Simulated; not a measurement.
## Collinear magnetic orders of 1 ML Co on Ag(111), fcc site, 2 substrate layers

Wanted: the moments of 1 ML Co on Ag(111), fcc site, 2 substrate layers and the energy of each order that was tried.

Main program and level: unnamed code; PBE; plane-wave spin-polarised DFT, collinear, PAW, relaxation of atoms; PAW set soft_1.

This is a report of a sequence of runs, with most program output left out.

In doubt: warnings of the run leave room for a lower electronic state (step 5), so energies may not be the lowest and differences between runs may mislead.

## Step 1: Set-up

The cell holds 3 atoms: 2 Ag and 1 Co. Its edges and angles: a = 2.889 Å, b = 2.889 Å, c = 18.475 Å, α = 90.0°, β = 90.0°, γ = 120.0°. pseudomorphic film on a typed substrate lattice, hard-sphere layer spacings, unrelaxed, 14 A of vacuum. Vacuum lies along c.

## Step 2: A first, coarse relaxation

The atoms that the input leaves free are moved downhill until their forces fall under the threshold; the cell stays fixed.

File input.yaml:

```yaml
crystal:
  lattice:
    - [2.888885, 0.0, 0.0]
    - [-1.444442, 2.501848, 0.0]
    - [0.0, 0.0, 18.474925]
  atoms:
    - { symbol: Ag, position: [0.0, 0.0, 0.378892] }
    - { symbol: Ag, position: [0.666667, 0.333333, 0.506566] }
    - { symbol: Co, position: [0.333333, 0.666667, 0.621108], spin: 2.0 }
magnetization:
  spin_polarized: true
kpoints:
  mp_grid: { grid: [10, 10, 1] }
hamiltonian:
  xc: pbe
  pseudopotentials: { kind: paw, paw: { folder: soft_1 } }
scf:
  occupations: { method: fermi_dirac, width: 0.1 }
  lower_state_search: "off"
relax:
  adjacent_minimum: "off"
  f_tol: 0.05
  max_steps: 40
```

Launch:

```
dft run input.yaml --threads 4 --pin off --max-ram 8192MiB --backend cpu --events-out ev --progress --plain --runs-dir out
```

It took 15 s on 4 threads of Arm Neoverse V1, shared host; peak memory 0.43 GiB; 48 s of CPU time.

Step by step:

| step | energy less that of the first step (eV) | largest force component (eV/Å) |
| --- | --- | --- |
| 1 | 0.0000 | 0.2005 |
| 2 | -0.0080 | 0.1049 |
| 3 | -0.0098 | 0.0049 |

The run keeps the 6 symmetry operations that it works with, so distortions that break them were not tested.

The atoms that moved most (Å):

| atom | dx | dy | dz | length |
| --- | --- | --- | --- | --- |
| Ag1 | 0.000 | 0.000 | -0.061 | 0.061 |
| Co3 | 0.000 | 0.000 | 0.050 | 0.050 |
| Ag2 | 0.000 | 0.000 | 0.011 | 0.011 |

Final coordinates:

```
Ag Co
1.0
     2.88889    0.00000    0.00000
    -1.44444    2.50185    0.00000
     0.00000    0.00000   18.47492
Ag Co
2 1
Direct
  0.00000 0.00000 0.37559
  0.66667 0.33333 0.50718
  0.33333 0.66667 0.62379
```

The relaxation ends 3.3 meV an atom lower, with a largest force component of 0.0049 eV/Å.

## Step 3: Relaxing the structure

Starting from the last geometry, the atoms are relaxed further.

input.yaml, the sections that differ from step 2:

```yaml
crystal:
  lattice:
    - [2.88888512, -2.9e-07, 0.0]
    - [-1.44444231, 2.50184804, 0.0]
    - [0.0, 0.0, 18.474925]
  atoms:
    - { symbol: Ag, position: [0.0, 0.0, 0.37559102] }
    - { symbol: Ag, position: [0.66666667, 0.33333333, 0.50718396] }
    - { symbol: Co, position: [0.33333333, 0.66666667, 0.62379102], spin: 2.0 }
kpoints:
  mp_grid: { grid: [14, 14, 1] }
relax:
  adjacent_minimum: "off"
  f_tol: 0.01
  max_steps: 60
# magnetization, hamiltonian, scf: as in step 2
```

Elapsed: 16 s, on 4 threads; peak memory 0.51 GiB.

The steps of the relaxation:

| step | energy less that of the first step (eV) | largest force component (eV/Å) |
| --- | --- | --- |
| 1 | 0.0000 | 0.0135 |
| 2 | 0.0000 | 0.0092 |

Forces are held to the 6 operations that the run works with; a distortion that breaks them can't arise in this run.

The relaxed structure:

```cif
data_structure
_symmetry_space_group_name_H-M 'P 1'
_symmetry_Int_Tables_number 1
_cell_length_a 2.8889
_cell_length_b 2.8889
_cell_length_c 18.4749
_cell_angle_alpha 90.000
_cell_angle_beta 90.000
_cell_angle_gamma 120.000
_cell_volume 133.53
loop_
_atom_site_label
_atom_site_type_symbol
_atom_site_fract_x
_atom_site_fract_y
_atom_site_fract_z
_atom_site_occupancy
Ag1 Ag 0.00000 0.00000 0.37597 1
Ag2 Ag 0.66667 0.33333 0.50708 1
Co3 Co 0.33333 0.66667 0.62352 1
```

## Step 4: Start 1: ferro +

A self-consistent run from these starting moments shows which magnetic state they lead to.

All moments start parallel, the simplest order.

input.yaml, the sections that differ from step 3:

```yaml
crystal:
  lattice:
    - [2.88888512, -2.9e-07, 0.0]
    - [-1.44444231, 2.50184804, 0.0]
    - [0.0, 0.0, 18.474925]
  atoms:
    - { symbol: Ag, position: [0.0, 0.0, 0.37597018] }
    - { symbol: Ag, position: [0.66666667, 0.33333333, 0.5070756] }
    - { symbol: Co, position: [0.33333333, 0.66666667, 0.62352022], spin: 2.0 }
scf:
  occupations: { method: fermi_dirac, width: 0.1 }
checkpoint:
  write: ground.run
  compress: false
  write_wavefunctions: false
  write_every: 100000
# magnetization, kpoints, hamiltonian: as in step 3
# relax: removed
```

Run time: 8.9 s. Hardware: 4 threads; peak memory 0.48 GiB; 34 s of CPU time.

Site moment by atom:

| atom | site moment (μB) |
| --- | --- |
| Ag1 | 0.00 |
| Ag2 | 0.00 |
| Co3 | 1.97 |

The run ends ferromagnetic, with moments up to 1.97 μB.

## Step 5: Order 2, typed as antiferro q=(0,1/2,0) +−

Wavevectors q are in fractions of the reciprocal vectors of the first cell as typed.

Now an order with opposed moments, at the same cutoff and smearing.

The cell is doubled to 6 atoms to hold this order.

input.yaml, the sections that differ from step 4:

```yaml
crystal:
  lattice:
    - [2.88888512, -2.9e-07, 0.0]
    - [-2.88888462, 5.00369608, 0.0]
    - [0.0, 0.0, 18.474925]
  atoms:
    - { symbol: Ag, position: [0.0, 0.0, 0.37597018] }
    - { symbol: Ag, position: [0.0, 0.5, 0.37597018] }
    - { symbol: Ag, position: [0.66666667, 0.166666665, 0.5070756] }
    - { symbol: Ag, position: [0.66666667, 0.666666665, 0.5070756] }
    - { symbol: Co, position: [0.33333333, 0.333333335, 0.62352022], spin: 2.0 }
    - { symbol: Co, position: [0.33333333, 0.833333335, 0.62352022], spin: -2.0 }
kpoints:
  mp_grid: { grid: [14, 7, 1] }
output:
  write_density: true
  write_potential: true
  elf: true
  volumetric_format: npy
# magnetization, hamiltonian, scf, checkpoint: as in step 4
```

Elapsed: 4.6 min, on 4 threads; peak memory 2.6 GiB.

Site moment by atom:

| atom | site moment (μB) |
| --- | --- |
| Ag1 | 0.00 |
| Ag2 | 0.00 |
| Ag3 | 0.01 |
| Ag4 | -0.01 |
| Co5 | 1.93 |
| Co6 | -1.93 |

The run ends antiferromagnetic, with moments up to 1.93 μB, 42.1 meV an atom above the first run in free energy.

## Step 6: Energies of the orders

Lowest of the starts tried; no proof of the ground state. Ranking, by row:

| typed order | final state | order kept | energy over the lowest (meV an atom) | energy (meV a magnetic atom) | largest moment (μB) | net moment (μB a cell) | atoms |
| --- | --- | --- | --- | --- | --- | --- | --- |
| ferro + | ferromagnetic | yes | 0 | 0 | 1.972 | 1.86 | 3 |
| antiferro q=(0,1/2,0) +- | antiferromagnetic | yes | 42.12 | 126.4 | 1.927 | 0 | 6 |

## Step 7: Outcome

```
lowest state found                : ferromagnetic (typed ferro +)
largest site moment in that state : 1.97 μB
net moment a cell in that state   : 1.86 μB
next state                        : antiferromagnetic, 126 meV a magnetic atom higher
```

Of the runs that finished, the ferromagnetic state from the start «ferro +» lies lowest, with moments up to 1.97 μB, 126 meV a magnetic atom below the next, an antiferromagnetic state. The moments on Co change by no more than 3 % between the orders, so they keep their size.

What this leaves open: Only free energies at a smearing of 0.1 eV are compared; with states at the Fermi level the differences shift at zero width. Only the starts of this study were tried, which is no proof of the ground state: further patterns and wavevectors are not in the ranking.

[Logs and program files are shortened in this print: banners, set-up blocks, solver, clock and traceback lines can be left out without a mark of their own.]

[Logs are printed without paths, hosts, clocks, repeated set-up lines and the standing remarks that a program may print on its own settings, such as how far it seeks lower states.]

[Hosts, paths, dates, database ids (printed as entryN), source tags and the programs' standing remarks are cut or masked in the printed files.]

[Where a cell is said to come from a database of computed structures, the database is the Materials Project.]
